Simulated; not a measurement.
# Spin valve Rh(100) / 4 Fe(100) / 4 Rh(100) / 4 Fe(100) / Rh(100) and its spacer series, part 3 of 3

How do magnetoresistance and coupling change with the spacer in Rh(100) / 4 Fe(100) / 4 Rh(100) / 4 Fe(100) / Rh(100)?

unnamed code; plane-wave DFT, PBE, PAW files, collinear spin; ballistic transport by layer matching (Landauer), zero bias; PAW set soft_1.

So far, magnetoresistance (%): step 4 (magnetoresistance, 4-layer spacer) 56.9; step 8 (22 atoms, spacer layers 5) 57.1.

In doubt: warnings of the run leave room for a lower electronic state (steps 2, 7, 11), so energies may not be the lowest and differences between runs may mislead.

**10. Parallel, 6-layer spacer, spacer layers 6**

The spacer grows to 6 layers, parallel moments first.

This step: plane-wave DFT, PBE, PAW files, collinear spin; ballistic transport by layer matching (Landauer), zero bias; PAW set soft_1.

System of this step: Rh(100) / 4 Fe(100) / 6 Rh(100) / 4 Fe(100) / Rh(100). The cell holds 22 atoms: 14 Rh and 8 Fe. Its edges and angles: a = 2.689 Å, b = 2.689 Å, c = 39.649 Å, α = 90.0°, β = 90.0°, γ = 90.0°. It derives from Rh and Fe. Regions: lead, 8 atoms (8 Rh); films, 14 atoms (8 Fe and 6 Rh). The structure is stacked along c, and the current runs across the ab planes.

input.yaml

```yaml
crystal:
  lattice:
    - [2.6891977995, 0.0, 0.0]
    - [0.0, 2.6891977995, 0.0]
    - [0.0, 0.0, 39.6494775762]
  atoms:
    - { symbol: Rh, position: [0.0, 0.0, 0.0239795089] }
    - { symbol: Rh, position: [0.5, 0.5, 0.0719385267] }
    - { symbol: Rh, position: [0.0, 0.0, 0.1198975444] }
    - { symbol: Rh, position: [0.5, 0.5, 0.1678565622] }
    - { symbol: Fe, position: [0.0, 0.0, 0.2123719306], spin: 3.0 }
    - { symbol: Fe, position: [0.5, 0.5, 0.2534436494], spin: 3.0 }
    - { symbol: Fe, position: [0.0, 0.0, 0.2945153683], spin: 3.0 }
    - { symbol: Fe, position: [0.5, 0.5, 0.3355870872], spin: 3.0 }
    - { symbol: Rh, position: [0.0, 0.0, 0.3801024556] }
    - { symbol: Rh, position: [0.5, 0.5, 0.4280614733] }
    - { symbol: Rh, position: [0.0, 0.0, 0.4760204911] }
    - { symbol: Rh, position: [0.5, 0.5, 0.5239795089] }
    - { symbol: Rh, position: [0.0, 0.0, 0.5719385267] }
    - { symbol: Rh, position: [0.5, 0.5, 0.6198975444] }
    - { symbol: Fe, position: [0.0, 0.0, 0.6644129128], spin: 3.0 }
    - { symbol: Fe, position: [0.5, 0.5, 0.7054846317], spin: 3.0 }
    - { symbol: Fe, position: [0.0, 0.0, 0.7465563506], spin: 3.0 }
    - { symbol: Fe, position: [0.5, 0.5, 0.7876280694], spin: 3.0 }
    - { symbol: Rh, position: [0.0, 0.0, 0.8321434378] }
    - { symbol: Rh, position: [0.5, 0.5, 0.8801024556] }
    - { symbol: Rh, position: [0.0, 0.0, 0.9280614733] }
    - { symbol: Rh, position: [0.5, 0.5, 0.9760204911] }
magnetization:
  spin_polarized: true
kpoints:
  mp_grid: { grid: [15, 15, 1] }
hamiltonian:
  xc: pbe
  pseudopotentials: { kind: paw, paw: { folder: soft_1 } }
scf:
  occupations: { method: fermi_dirac, width: 0.05 }
output:
  transmission:
    leads: [[0, 1]]
    kmesh: [24, 24]
    e_range: [-0.27, 0.27]
    de: 0.036
  write_potential: true
  write_density: true
  volumetric_format: npy
```

Command:

```bash
dft run input.yaml --threads 8 --pin off --max-ram 15360MiB --backend cpu --events-out ev --progress --plain --runs-dir out
```

Numbers of over 12 decimals in the logs are rounded to 6 here.

The log of the run:

```text
[...]
Crystal: 22 atoms, lattice volume = 286.736 Å³
Basis set: ecut = 420 eV, 5689 PW (Γ)
Bands: 234, of which v1, the nominal top of the filled ones, is band 183 counted from 1 (182 counted from 0)
Symmetry: 16 space group operations
[...]
k-points: 36 of 225
[...]
Starting moments: Σ|m| = 24 μB on 8 of 22 sites
[...]
points     : 91, standing for a mesh of 24 x 24
[...]
filled         : 9.9 meV over the level at which it is neutral
    channels       : 2.152778e0 up, 2.152778e0 down
[...]
slowest decay  : 0.0139 /Å at (0.4167, 0.2917)
  junction   : crystal 0 to crystal 0, 0.70 to 38.45 Å
    transmission   : 6.265510e-1 up, 3.682193e-1 down
[...]
resistance     : 1.3933e-3 Ω µm² beyond half of each lead's own
[key lines of the parts left out:]
SCF converged after 25 iterations
Magnetization: 20.2446 μB (193.1223 up, 172.8777 down)
Free energy (F): -125484.574175 eV
Fermi energy:    20.901578 eV
```

It took 3.6 min on 8 threads of Intel Xeon at 2.70GHz, shared host; peak memory 4.8 GiB; 22 min of CPU time.

This step gave:

- free energy: -125484.5742 eV
- energy at zero smearing: -125484.4694 eV
- magnetization: 20.24 μB
- absolute magnetization: 22.39 μB
- step of the lead's potential: 10.7 meV
- lead conductance per cell: 2.168 G₀
- conductance of the junction: 5.34e14 S/m²
- junction conductance per cell: 0.4988 G₀
- estimated errors of the junction's conductance: 1.7, 1, 8.4, 94, 0.4 % (energy step, band edges, k-mesh, leads' steps, distance from neutral)
- area resistance that the stack adds (contact term taken off, spin by spin): 1.393 fΩ m²

Per spin. Table of transmission, zone mean by energy, zero at the Fermi level:

```
energy (eV)   T up  T down
     -0.270  0.752   0.309
     -0.234  0.764   0.394
     -0.198  0.745   0.352
     -0.162  0.702   0.376
     -0.126  0.705   0.360
     -0.090  0.674   0.364
     -0.054  0.635   0.381
     -0.018  0.658   0.336
      0.018  0.627   0.368
      0.054  0.632   0.351
      0.090  0.638   0.317
      0.126  0.656   0.317
      0.162  0.679   0.314
      0.198  0.668   0.343
      0.234  0.737   0.350
      0.270  0.700   0.380
```

The conductance of the junction is 5.3e14 S/m², 53 % over the 3.5e14 S/m² of the last finished run. The estimate from the leads' steps, 94 %, is larger still.

**11. Antiparallel, 6-layer spacer, spacer layers 6, alignment antiparallel**

The second film's moments are reversed.

Changes to input.yaml since step 10:

```diff
@@ -20,6 +20,6 @@
     - { symbol: Rh, position: [0.5, 0.5, 0.6198975444] }
-    - { symbol: Fe, position: [0.0, 0.0, 0.6644129128], spin: 3.0 }
-    - { symbol: Fe, position: [0.5, 0.5, 0.7054846317], spin: 3.0 }
-    - { symbol: Fe, position: [0.0, 0.0, 0.7465563506], spin: 3.0 }
-    - { symbol: Fe, position: [0.5, 0.5, 0.7876280694], spin: 3.0 }
+    - { symbol: Fe, position: [0.0, 0.0, 0.6644129128], spin: -3.0 }
+    - { symbol: Fe, position: [0.5, 0.5, 0.7054846317], spin: -3.0 }
+    - { symbol: Fe, position: [0.0, 0.0, 0.7465563506], spin: -3.0 }
+    - { symbol: Fe, position: [0.5, 0.5, 0.7876280694], spin: -3.0 }
     - { symbol: Rh, position: [0.0, 0.0, 0.8321434378] }
```

The log of the run:

```text
[...]
Crystal: 22 atoms, lattice volume = 286.736 Å³
Basis set: ecut = 420 eV, 5689 PW (Γ)
Bands: 234, of which v1, the nominal top of the filled ones, is band 183 counted from 1 (182 counted from 0)
Symmetry: 8 space group operations
[...]
k-points: 36 of 225
[...]
Starting moments: Σ|m| = 24 μB on 8 of 22 sites
[...]
points     : 91, standing for a mesh of 24 x 24
[...]
filled         : 7.2 meV over the level at which it is neutral
    channels       : 2.166667e0 up, 2.152778e0 down
[...]
slowest decay  : 0.0151 /Å at (0.4167, 0.2917)
  junction   : crystal 0 to crystal 0, 0.70 to 38.45 Å
    transmission   : 2.958969e-1 up, 2.959235e-1 down
[...]
resistance     : 2.4675e-3 Ω µm² beyond half of each lead's own
[key lines of the parts left out:]
SCF converged after 25 iterations
Magnetization: -0.0000 μB (183.0000 up, 183.0000 down)
Free energy (F): -125484.569089 eV
Fermi energy:    20.901482 eV
```

Elapsed: 5.2 min, on 8 threads; peak memory 5.1 GiB.

Numbers from this step:

- free energy: -125484.5691 eV
- energy at zero smearing: -125484.4627 eV
- absolute magnetization: 22.46 μB
- step of the lead's potential: 12.1 meV
- lead conductance per cell: 2.167 G₀
- conductance of the junction: 3.45e14 S/m²
- junction conductance per cell: 0.3221 G₀
- estimated errors of the junction's conductance: 0.2, 0.2, 18.2, 18.9, 0.8 % (energy step, band edges, k-mesh, leads' steps, distance from neutral)
- area resistance that the stack adds (contact term taken off, spin by spin): 2.468 fΩ m²

Per spin. Table of transmission, zone mean by energy, zero at the Fermi level:

```
energy (eV)   T up  T down
     -0.270  0.301   0.302
     -0.234  0.291   0.291
     -0.198  0.331   0.330
     -0.162  0.301   0.301
     -0.126  0.337   0.337
     -0.090  0.349   0.349
     -0.054  0.342   0.346
     -0.018  0.328   0.327
      0.018  0.296   0.296
      0.054  0.284   0.285
      0.090  0.335   0.331
      0.126  0.306   0.306
      0.162  0.320   0.320
      0.198  0.327   0.327
      0.234  0.342   0.348
      0.270  0.328   0.330
```

The conductance of the junction is 3.5e14 S/m², 35 % under the 5.3e14 S/m² of the last finished run.

**12. All levels side by side**

Times are for 8 threads of Intel Xeon at 2.70GHz, shared host. Results by setting:

```
no.  spacer layers     alignment  conductance of the junction (S/m²)  magnetization (μB)     time  memory (GiB)
  1              4      parallel                             5.68e14               20.42  4.5 min           4.0
  2              4  antiparallel                             3.62e14             1.79e-9    5 min           4.3
  3              5      parallel                             5.48e14               20.21  4.1 min           4.8
  4              5  antiparallel                             3.49e14             1.62e-7    5 min           5.1
  5              6      parallel                             5.34e14               20.24  3.6 min           4.8
  6              6  antiparallel                             3.45e14            -1.51e-8  5.2 min           5.1
```

**13. Magnetoresistance, 6-layer spacer**

This step: plane-wave DFT, PBE, PAW files, collinear spin; ballistic transport by layer matching (Landauer), zero bias; (parallel - antiparallel) / antiparallel conductance; PAW set soft_1.

This step gave:

```yaml
parallel: 5.34e14
antiparallel: 3.45e14
magnetoresistance: 54.88 %
```

Parallel films pass 0.534 and antiparallel ones 0.345×10¹⁵ S/m², a magnetoresistance of 55 %: one spin passes both films easily only when they are parallel.

**14. Coupling energy, 6-layer spacer**

This step: plane-wave DFT, PBE, PAW files, collinear spin; ballistic transport by layer matching (Landauer), zero bias; (E parallel - E antiparallel) / 2A, printed in mJ/m^2; PAW set soft_1.

Numbers from this step:

| Quantity | Value |
| --- | --- |
| E parallel less E antiparallel | -0.006706 eV |
| coupling of the two films | -7.428 mJ/m² |

The parallel state lies lower, by 6.7 meV per cell.

**15. Magnetoresistance against the spacer**

This step: plane-wave DFT, PBE, PAW files, collinear spin; ballistic transport by layer matching (Landauer), zero bias; against the spacer's thickness; PAW set soft_1.

Table of magnetoresistance by spacer:

| spacer (layers) | magnetoresistance (%) |
| --- | --- |
| 4.000 | 56.9 |
| 5.000 | 57.1 |
| 6.000 | 54.9 |

**16. Coupling against the spacer**

Coupling of the two films against spacer:

```
spacer (layers)  coupling of the two films (mJ/m²)
          4.000                               27.6
          5.000                              -8.54
          6.000                              -7.43
```

**17. Outcome**

- magnetoresistance, 4 spacer layers: 56.9 %
- magnetoresistance, 5 spacer layers: 57.1 %
- magnetoresistance, 6 spacer layers: 54.9 %
- E parallel less E antiparallel, 4 spacer layers: 24.9 meV
- E parallel less E antiparallel, 5 spacer layers: -7.71 meV
- E parallel less E antiparallel, 6 spacer layers: -6.71 meV

The ballistic magnetoresistance lies between 55 and 57 % over these spacers. The energy difference changes sign 1 time along the series. Oscillations are known from such multilayers, but so few spacers, one k-point along the stack and the coupling across the lead don't show one. The cell repeats, so the films also couple across the lead, and with one k-point along the stack and this mesh differences under about 1 meV aren't converged. Interfaces are ideal and not relaxed. One magnetic start was tried for each arrangement, and the two spins conduct in parallel without mixing. The program's error estimates for the conductances, leads' steps apart, run from 7.9 to 18 %. The program's estimate of the error from the leads' steps alone runs to 3106 %, although the steps are small; only longer leads would test it. Fe(100) is compressed by 6.2 % in plane to fit Rh(100), at its own atomic volume.

[Logs are printed without paths, hosts, clocks, repeated set-up lines and the standing remarks that a program may print on its own settings, such as how far it seeks lower states.]

[Hosts, paths, dates, database ids (printed as entryN), source tags and the programs' standing remarks are cut or masked in the printed files.]
